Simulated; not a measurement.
# Au(111) / 1 layer Al(111) / Au(111): resistance against film thickness

Wanted: interface resistance and thickness dependence for Au(111) / 1 layer Al(111) / Au(111).

Method: plane-wave DFT, PBEsol, PAW files; ballistic transport by layer matching (Landauer), zero bias.

**1. The starting structure**

The cell holds 9 atoms: 8 Au and 1 Al. Cell: a = 2.884 Å, b = 2.884 Å, c = 21.139 Å, α = 90.0°, β = 90.0°, γ = 120.0°. It derives from Au and Al. Regions: lead, 8 atoms (8 Au); films, 1 atom (1 Al). The structure is stacked along c, and the current runs across the ab planes.

Structure file:

```cif
data_structure
_symmetry_space_group_name_H-M 'P 1'
_symmetry_Int_Tables_number 1
_cell_length_a 2.8838
_cell_length_b 2.8838
_cell_length_c 21.1392
_cell_angle_alpha 90.000
_cell_angle_beta 90.000
_cell_angle_gamma 120.000
_cell_volume 152.24
loop_
_atom_site_label
_atom_site_type_symbol
_atom_site_fract_x
_atom_site_fract_y
_atom_site_fract_z
_atom_site_occupancy
Au1 Au 0.00000 0.00000 0.05569 1
Au2 Au 0.33333 0.66667 0.16708 1
Au3 Au 0.66667 0.33333 0.27846 1
Au4 Au 0.00000 0.00000 0.38985 1
Al5 Al 0.33333 0.66667 0.50000 1
Au6 Au 0.66667 0.33333 0.61015 1
Au7 Au 0.00000 0.00000 0.72154 1
Au8 Au 0.33333 0.66667 0.83292 1
Au9 Au 0.66667 0.33333 0.94431 1
```

**2. With 1 layer**

The film is laid into the lead at the lead's in-plane lattice, and the cell closes on the lead's own image. The mesh across the current, 30×30, is finer than the density's, because channels open and close sharply across the zone. Energies from -1 to 1 eV in steps of 0.036 eV cover the slope of the Fermi function at 300 K, so the program can form a conductance.

Contents of input.yaml:

```yaml
crystal:
  lattice:
    - [2.8837582304, 0.0, 0.0]
    - [-1.4418791152, 2.4974078859, 0.0]
    - [0.0, 0.0, 21.139150558]
  atoms:
    - { symbol: Au, position: [0.0, 0.0, 0.0556923687] }
    - { symbol: Au, position: [0.3333333333, 0.6666666667, 0.1670771062] }
    - { symbol: Au, position: [0.6666666667, 0.3333333333, 0.2784618437] }
    - { symbol: Au, position: [0.0, 0.0, 0.3898465812] }
    - { symbol: Al, position: [0.3333333333, 0.6666666667, 0.5] }
    - { symbol: Au, position: [0.6666666667, 0.3333333333, 0.6101534188] }
    - { symbol: Au, position: [0.0, 0.0, 0.7215381563] }
    - { symbol: Au, position: [0.3333333333, 0.6666666667, 0.8329228938] }
    - { symbol: Au, position: [0.6666666667, 0.3333333333, 0.9443076313] }
kpoints:
  mp_grid: { grid: [15, 15, 2] }
hamiltonian:
  xc: pbesol
scf:
  occupations: { method: fermi_dirac, width: 0.1 }
output:
  transmission: { leads: [[0, 1]], kmesh: [30, 30], e_range: [-1.0, 1.0], de: 0.036 }
  write_potential: true
  write_density: true
  volumetric_format: npy
  elf: true
```

The run is started by

```sh
dft run input.yaml --threads 4 --pin off --max-ram 8192MiB --backend cpu --events-out ev --progress --plain --runs-dir out
```

Numbers of over 12 decimals in the logs are rounded to 6 here.

The log of the run:

```text
Engine: dft, aarch64-unknown-linux-gnu
Pseudopotentials: kind: paw
Pseudopotential: Au, paw, valence charge 19, recommended cutoff 420 eV (normal), Au.paw
Pseudopotential: Al, paw, valence charge 3, recommended cutoff 420 eV (normal), Al.paw
Functional definition: PBEsol
  exchange = pbesol_x
  correlation = pbesol_c
Crystal: 9 atoms, lattice volume = 152.242 Å³
Basis set: ecut = 420 eV, 2987 PW (Γ)
Bands: 93, of which v1, the nominal top of the filled ones, is band 78 counted from 1 (77 counted from 0)
Symmetry: 12 space group operations
Space group: P-3m1 (ITA 164), of the structure as read, at distance tolerance 5.3e-5 Å
k-points: 54 of 450
Non-local potential: Au, projectors of the file, l = 0: 3, l = 1: 2, l = 2: 2, l = 3: 1
Non-local potential: Al, projectors of the file, l = 0: 2, l = 1: 2, l = 2: 1
PAW form: soft (Blöchl's): semilocal exchange-correlation on the pseudo side does not see the compensation charge
PAW frozen core: Au, regenerated for the run's functional, and the local potential with it (the file was generated under x = pbe(κ = 0.804, μ = 0.219515), c = pbe(β = 0.066725))
PAW frozen core: Al, regenerated for the run's functional, and the local potential with it (the file was generated under x = pbe(κ = 0.804, μ = 0.219515), c = pbe(β = 0.066725))
PAW one-centre angular grid: Au, 590 points (default); XC on 64 Gauss nodes
PAW one-centre angular grid: Al, 110 points (default); XC on 64 Gauss nodes
Initial density: superposition of atomic densities (neutral atoms: chi_scale 0, normalization atom), corrected by the library's trained network
Initial wavefunctions: pseudopotential atomic-orbital guess
Functional: x = pbesol(κ = 0.804, μ = 0.123457), c = pbesol(β = 0.046)
SCF iter   1: F=—  HF=-104581.827286 eV  |F-HF|=—  |Δ(HF+E_count)|=         —  Δρ=6.74e-3  dr2=6.73e-1  ethr=1.77e-3  ⟨swp⟩=5.4  Hψ=16599  notcnv=0  defer=166
preconditioner: auto → Kerker (q_TF=auto, 2.736 Å⁻¹)  [metal: Δε(μ)=0.023 eV  Ē_g=9.918 eV  σ=0.100 eV  W_gap=0.06  n_scr=60 (ndim 8)  ℏωp=28.7 eV  f_vac=0.000  D(μ)=2.73/eV (n_scr^D=12)]
SCF iter   2: F=—  HF=-104581.809822 eV  |F-HF|=—  |Δ(HF+E_count)|=   1.75e-2  Δρ=2.91e-3  dr2=2.84e-1  ethr=4.34e-4  ⟨swp⟩=1.1  Hψ=5798  notcnv=0  defer=180
SCF iter   3: F=—  HF=-104581.802503 eV  |F-HF|=—  |Δ(HF+E_count)|=   7.32e-3  Δρ=7.97e-4  dr2=5.16e-2  ethr=1.83e-4  ⟨swp⟩=1.0  Hψ=4732  notcnv=0  defer=180
SCF iter   4: F=—  HF=-104581.801201 eV  |F-HF|=—  |Δ(HF+E_count)|=   1.30e-3  Δρ=4.21e-4  dr2=4.10e-3  ethr=3.33e-5  ⟨swp⟩=1.0  Hψ=4732  notcnv=0  defer=180
SCF iter   5: F=—  HF=-104581.801052 eV  |F-HF|=—  |Δ(HF+E_count)|=   1.49e-4  Δρ=1.63e-4  dr2=4.88e-4  ethr=2.65e-6  ⟨swp⟩=1.0  Hψ=4732  notcnv=0  defer=180
SCF iter   6: F=—  HF=-104581.801045 eV  |F-HF|=—  |Δ(HF+E_count)|=   6.70e-6  Δρ=5.45e-5  dr2=2.24e-5  ethr=3.15e-7  ⟨swp⟩=1.0  Hψ=4732  notcnv=0  defer=180
SCF iter   7: F=—  HF=-104581.801033 eV  |F-HF|=—  |Δ(HF+E_count)|=   1.23e-5  Δρ=1.97e-5  dr2=3.44e-6  ethr=1.44e-8  ⟨swp⟩=1.4  Hψ=4933  notcnv=0  defer=182
SCF iter   8: F=—  HF=-104581.801033 eV  |F-HF|=—  |Δ(HF+E_count)|=   3.02e-7  Δρ=5.70e-6  dr2=3.50e-7  ethr=2.22e-9  ⟨swp⟩=1.8  Hψ=5866  notcnv=0  defer=182
SCF iter   9: F=-104581.801033 eV  HF=-104581.801033 eV  |F-HF|=2.25e-8  |Δ(HF+E_count)|=   2.84e-8  Δρ=2.60e-6  dr2=2.64e-8  ethr=6.45e-11  ⟨swp⟩=8.4  Hψ=15464  notcnv=0
SCF 1 converged in 9 iterations: F = -104581.801033 eV  dr2 = 2.64e-8
  greatest PAW one-centre occupation: 1.001 electrons in one spin orbital (limit 2), on the Au atom at site 5 (counted from 0), in its partial waves of l = 0
transmission: 319 of 3185 steps passed
transmission: 638 of 3185 steps passed
[...]
transmission: 3185 of 3185 steps passed
SCF converged after 9 iterations
Free energy (F): -104581.801033 eV
Harris-Foulkes:  -104581.801033 eV  (|F-HF|=2.25e-8)
Internal energy: -104581.706719 eV  (E = F + TS)
E sigma→0 (E₀):  -104581.753876 eV
Entropy (-TS):   -0.094313 eV (-10.479 meV/atom)
Fermi energy:    19.332845 eV
--- Per-component energies (eV) ---
  E_band       = -1835.208189
  E_kinetic    = 4860.154482
  E_local      = -23047.272347  (includes V_loc(G=0)·N_el)
  E_nonlocal   = 629.381877
  E_hartree    = 10430.445400
  E_xc         = -1853.029845
  E_vxc        = -2227.379806  (∫ρ·V_xc dr)
  E_paw        = -76979.455327  (= ΣΔE_a)
  E_vpaw       = -2910.992202  (= ΣTr[D̂ρ^β])
  E_aug_tail   = 0.011499  (compensation charges beyond the density's cutoff)
  E_ewald      = -18624.437431
  E_core_change = 2.494972  (= ΣΔE_core)
  E_smearing   = -0.094313  (= −TS)
  E_closure    = 0.000000  (closes the sum)
  Σ components = -104581.801033   (vs F -104581.801033, Δ=0.00e0)
--- Band table (eV; the first three rows and the last of 54) ---
  k-point 0: bands = [... 74 lower, 16.6297, 16.8710, 16.9753, 16.9753, 17.2306, 17.2306, 17.3183, 21.1998, ... 11 higher]
  k-point 1: bands = [... 74 lower, 16.6280, 16.6280, 16.9761, 16.9761, 17.2303, 17.2303, 17.8251, 20.8632, ... 11 higher]
  k-point 2: bands = [... 74 lower, 16.5011, 16.6403, 16.9085, 16.9848, 17.2402, 17.8180, 18.2115, 21.3651, ... 11 higher]
  k-point 53: bands = [... 74 lower, 19.8924, 21.5737, 21.5737, 21.7468, 22.1424, 22.1424, 22.2750, 22.2750, ... 11 higher]
--- Transmission ---
  basis      : 61 plane waves across, 35 finite elements along
  points     : 91, standing for a mesh of 30 x 30
  filling    : by the input's occupations and mesh, since the crystals that have channels conduct as metals do. If one of these is a semiconductor, that mesh has misplaced its level
  energies   : 56 from -1.000000 to 0.980000 eV about the Fermi level, 0.036000 eV apart; the leads are filled to 0.000000 eV, and channels, transmission and decay are at 0.008000 eV
  crystal 0  : Au1, at the sites [0, 1], period 2.3546 Å, over 18.84 Å; its Hamiltonian steps by up to 4.6 meV
    offset         : up to 0.0000 Å between an atom of the period and one for which it stands
    filled         : 50.8 meV over the level at which it is neutral
    channels       : 7.966667e-1 a spin
    conductance    : 8.5446e14 S/m² at 300 K; may be off by some 0.0 % by where its bands' edges are placed, 4.1 % from the k-mesh, 0.1 % from the distance to neutral
    slowest decay  : 0.0901 /Å at (0.0667, 0.0000)
  junction   : crystal 0 to crystal 0, 0.70 to 19.48 Å
    transmission   : 7.124695e-1 a spin
    conductance    : 7.6496e14 S/m² at 300 K (7.3416e14 on every other point, 7.6485e14 on every other energy)
    error estimate : 0.0 % from the energy spacing and 0.0 % from band edges of the leads and from resonances (wavevectors taken as independent; lower de), 3.1 % from the k-mesh, 0.3 % from the steps of its leads' Hamiltonians or their offsets (lay more layers), 0.6 % from the distance to neutral
    resistance     : 1.3693e-4 Ω µm² beyond half of each lead's own
```

Run time: 78 s. Hardware: 4 threads of Arm Neoverse V2, shared host; peak memory 0.86 GiB; 4.9 min of CPU time.

Reading the cycles: dr2 is the Hartree energy of the density residual (eV), the measure of convergence; HF is the Harris–Foulkes estimate of the energy, which meets the free energy F at convergence.

This step gave:

```yaml
free_energy: -104581.8010 eV
energy_at_zero_smearing: -104581.7539 eV
fermi_energy: 19.33 eV
cell_area: 7.202 Å²
step_of_the_lead_s_potential: 4.6 meV
ballistic_conductance_of_the_lead: 8.54e14 S/m²
estimated_errors_of_the_lead_s_conductance: 0, 4.1, 0.1 % (band edges, k-mesh, distance from neutral)
lead_conductance_per_cell: 0.7942 G₀
conductance_of_the_junction: 7.65e14 S/m²
junction_conductance_per_cell: 0.7110 G₀
estimated_errors_of_the_junction_s_conductance: 0, 0, 3.1, 0.3, 0.6 % (energy step, band edges, k-mesh, leads' steps, distance from neutral)
area_resistance_that_the_stack_adds_contact_term_taken_off_spin_by_spin: 0.1369 fΩ m²
```

Per spin. Transmission, zone mean against energy, zero at the Fermi level:

energy (eV), transmission, zone mean and a bar from the least value:
```
   -1.000      0.581 
   -0.892      0.595 ##
   -0.820      0.620 #######
   -0.712      0.628 ########
   -0.640      0.620 #######
   -0.532      0.629 ########
   -0.424      0.649 ############
   -0.352      0.679 #################
   -0.244      0.695 ####################
   -0.136      0.700 #####################
   -0.064      0.705 ######################
    0.008      0.712 #######################
    0.044      0.714 #######################
    0.116      0.715 ########################
    0.224      0.749 #############################
    0.332      0.752 ##############################
    0.404      0.752 ##############################
    0.512      0.745 #############################
    0.620      0.733 ###########################
    0.692      0.736 ###########################
    0.800      0.747 #############################
    0.872      0.749 ##############################
    0.980      0.745 #############################
```

Per spin. Table of open channels, zone mean, lead by energy, zero at the Fermi level:

```tsv
energy (eV)	open channels, zone mean, lead
-1.000	0.657
-0.964	0.683
-0.892	0.683
-0.856	0.697
-0.784	0.71
-0.748	0.73
-0.676	0.723
-0.640	0.723
-0.568	0.737
-0.532	0.737
-0.460	0.737
-0.424	0.75
-0.352	0.777
-0.316	0.783
-0.244	0.783
-0.208	0.783
-0.136	0.783
-0.100	0.783
-0.028	0.797
0.008	0.797
0.080	0.783
0.116	0.79
0.188	0.843
0.224	0.843
0.296	0.837
0.332	0.837
0.404	0.837
0.440	0.837
0.512	0.837
0.548	0.837
0.620	0.837
0.656	0.823
0.728	0.85
0.764	0.85
0.836	0.877
0.872	0.88
0.944	0.873
0.980	0.873
```

Transmission over k1 and k2. At 0.0080 eV from the Fermi level.

Ten even steps from '_' (0.00) to '@' (1.00), each cell a mean:
```
@@%%##%%@@@@@@@@@@@@@@@@@@%%%%%%@@%%**__________________==##
%%%%@@@@@@@@@@@@@@@@@@@@@@@@@@@@%%@@##____________________--
**@@@@%%%%@@@@@@@@@@@@@@@@@@@@%%@@@@@@==____________________
%%@@@@@@@@@@@@@@@@@@@@@@@@@@@@@@@@@@@@@@%%--________________
@@@@@@@@@@@@@@@@@@@@@@@@@@@@@@@@@@@@@@@@@@@@++______________
@@@@@@@@@@@@@@@@@@@@@@@@@@@@@@@@@@@@@@@@@@@@@@%%..__________
%%@@@@@@@@@@@@@@@@@@@@%%%%%%%%@@@@@@@@@@@@@@@@@@@@::________
**@@@@@@@@@@@@@@@@@@%%##******##%%@@@@@@@@@@@@@@@@@@--______
%%@@@@@@@@@@@@@@@@@@%%**::____::++##%%@@@@@@@@@@@@@@@@##****
@@%%@@%%@@@@@@@@@@@@%%++__________--##%%@@@@@@@@@@@@@@@@%%%%
@@%%@@@@%%@@@@@@@@@@%%##::__________==##@@@@@@@@@@@@%%@@%%@@
@@@@%%@@@@@@@@@@@@@@@@%%**..__________**%%@@@@@@@@@@@@%%@@##
%%####%%@@@@@@@@@@@@@@@@%%##--..____::**%%@@@@@@@@@@@@@@@@@@
**......**@@@@@@@@@@@@@@@@%%%%**++==++##%%@@@@@@@@@@@@@@@@@@
%%________==@@@@@@@@@@@@@@@@@@@@%%%%%%%%@@@@@@@@@@@@@@@@@@@@
@@__________==@@@@@@@@@@@@@@@@@@@@@@@@@@@@@@@@@@@@@@@@@@@@@@
@@____________..%%@@@@@@@@@@@@@@@@@@@@@@@@@@@@@@@@@@@@@@@@@@
%%________________**%%@@@@@@@@@@@@@@@@@@@@@@@@@@@@@@@@@@@@@@
**__________________::##@@@@%%@@@@@@@@@@@@@@@@@@@@@@@@%%@@@@
%%..____________________##%%@@@@@@@@@@@@@@@@@@@@@@@@%%@@@@%%
@@##--__________________**%%%%%%%%@@@@@@@@@@@@@@@@@@@@@@%%%%
@@@@%%++==++########++==##@@@@@@@@@@%%**%%@@@@@@@@%%**%%@@@@
```
Columns: k1 (b1) from -0.5 to 0.467; rows upwards: k2 (b2) from -0.5 to 0.467.

Open channels over k1 and k2. At 0.0080 eV from the Fermi level.

Ten even steps from '_' (0.00) to '@' (1.00), each cell a mean:
```
@@@@@@@@@@@@@@@@@@@@@@@@@@@@@@@@@@@@@@__________________##@@
@@@@@@@@@@@@@@@@@@@@@@@@@@@@@@@@@@@@@@____________________==
@@@@@@@@@@@@@@@@@@@@@@@@@@@@@@@@@@@@@@##____________________
@@@@@@@@@@@@@@@@@@@@@@@@@@@@@@@@@@@@@@@@@@--________________
@@@@@@@@@@@@@@@@@@@@@@@@@@@@@@@@@@@@@@@@@@@@**______________
@@@@@@@@@@@@@@@@@@@@@@@@@@@@@@@@@@@@@@@@@@@@@@%%..__________
@@@@@@@@@@@@@@@@@@@@@@@@@@@@@@@@@@@@@@@@@@@@@@@@@@--________
@@@@@@@@@@@@@@@@@@@@@@@@@@@@@@@@@@@@@@@@@@@@@@@@@@@@**______
@@@@@@@@@@@@@@@@@@@@@@@@@@######@@@@@@@@@@@@@@@@@@@@@@@@@@@@
@@@@@@@@@@@@@@@@@@@@@@@@@@______++@@@@@@@@@@@@@@@@@@@@@@@@@@
@@@@@@@@@@@@@@@@@@@@@@@@@@________::@@@@@@@@@@@@@@@@@@@@@@@@
@@@@@@@@@@@@@@@@@@@@@@@@@@@@::______@@@@@@@@@@@@@@@@@@@@@@@@
@@@@@@@@@@@@@@@@@@@@@@@@@@@@@@++++++@@@@@@@@@@@@@@@@@@@@@@@@
@@......@@@@@@@@@@@@@@@@@@@@@@@@@@@@@@@@@@@@@@@@@@@@@@@@@@@@
@@________**@@@@@@@@@@@@@@@@@@@@@@@@@@@@@@@@@@@@@@@@@@@@@@@@
@@__________--@@@@@@@@@@@@@@@@@@@@@@@@@@@@@@@@@@@@@@@@@@@@@@
@@____________..%%@@@@@@@@@@@@@@@@@@@@@@@@@@@@@@@@@@@@@@@@@@
@@________________++@@@@@@@@@@@@@@@@@@@@@@@@@@@@@@@@@@@@@@@@
@@__________________--@@@@@@@@@@@@@@@@@@@@@@@@@@@@@@@@@@@@@@
@@..____________________@@@@@@@@@@@@@@@@@@@@@@@@@@@@@@@@@@@@
@@@@==__________________@@@@@@@@@@@@@@@@@@@@@@@@@@@@@@@@@@@@
@@@@@@##################@@@@@@@@@@@@@@@@@@@@@@@@@@@@@@@@@@@@
```
Columns: k1 (b1) from -0.5 to 0.467; rows upwards: k2 (b2) from -0.5 to 0.467.

Electrostatic potential energy in the ca plane at fractional y = 0.667, with atoms of Au and Al within 0.2 Å of it. With pseudopotentials it is smooth inside the atoms' cores, unlike the true potential.

Ten even steps from '0' (-28 eV) to '9' (22 eV), each cell a mean:
```
58999999998645899754689998999974479986468999
58999999998645899754689999999974479985468999
78998657999767899876899877789987789997679997
99984002799989999998999766578998899999899973
99961000489999999999998667758999999999999950
99961000489999999999998668758999999999999950
99973001699999999999998756568999999999999972
78997546899877899877899876789987789998789997
```
Columns run along c (16.0 Å, from fractional 0.07 to 0.82 of the cell; values clipped at the 3rd and 97th percentile), rows up along a (2.9 Å). Atoms in or near the plane, at fractional coordinates: Au at (0.17, 0.33), Al at (0.50, 0.33).

ELF in the ca plane at fractional y = 0.667, with atoms of Au and Al within 0.2 Å of it. It is the smooth field of the valence electrons, not physical close to the nuclei.

Ten even steps from '0' (0.07) to '9' (0.70), each cell a mean:
```
53212222113454322355433578753345532234543212
53212222123454322355433578753345532234553212
32223443222343222344334677764334432223432223
22235776422222211222235621255322221112222236
22247997522221100122235301035422211011222247
22247998522221100112235301025422210011222247
22236776422222111222235520155322221112222236
32223554222343222233334676764333332123432224
```
Columns run along c (16.0 Å, from fractional 0.07 to 0.82 of the cell), rows up along a (2.9 Å). Atoms in or near the plane, at fractional coordinates: Au at (0.17, 0.33), Al at (0.50, 0.33).

Valence density in the ca plane at fractional y = 0.667, with atoms of Au and Al within 0.2 Å of it. It is the smooth field of the valence electrons, not physical close to the nuclei.

Values in units of 1e0 e/Å³, 5 rows by 16 columns, each cell a mean:
```
0.8 0.2 0.3 0.3 1.4 0.5 1.0 0.9 0.2 0.2 0.3 1.4 0.5 1.0 0.9 0.2
0.5 0.5 1.0 0.3 0.8 0.3 0.6 0.6 0.2 0.2 0.2 0.8 0.4 0.6 0.6 0.4
0.2 2.9 7.0 0.5 0.3 0.2 0.2 0.2 0.2 0.1 0.2 0.3 0.2 0.2 0.2 2.0
0.2 3.8 9.2 0.5 0.2 0.1 0.2 0.2 0.2 0.1 0.2 0.2 0.1 0.2 0.2 2.7
0.4 1.0 2.3 0.3 0.6 0.3 0.4 0.4 0.2 0.2 0.2 0.6 0.3 0.4 0.4 0.7
```
Columns run along c (16.0 Å, from fractional 0.07 to 0.82 of the cell), rows up along a (2.9 Å). Atoms in or near the plane, at fractional coordinates: Au at (0.17, 0.33), Al at (0.50, 0.33).

The lead's potential steps by 4.6 meV from period to period, small in itself. The program estimates the junction's conductance to 3.1 % from the k-mesh, 0.6 % from the leads' distance from neutral and 0.3 % from their steps.

By hand: 1/G − 1/G_lead = 1/0.7650 − 1/0.8545 = 0.137 fΩ m² with G in 10¹⁵ S/m².

(Continued in part 2 of 3.)

[Logs are printed without paths, hosts, clocks, repeated set-up lines and the standing remarks that a program may print on its own settings, such as how far it seeks lower states.]

[Hosts, paths, dates, database ids (printed as entryN), source tags and the programs' standing remarks are cut or masked in the printed files.]
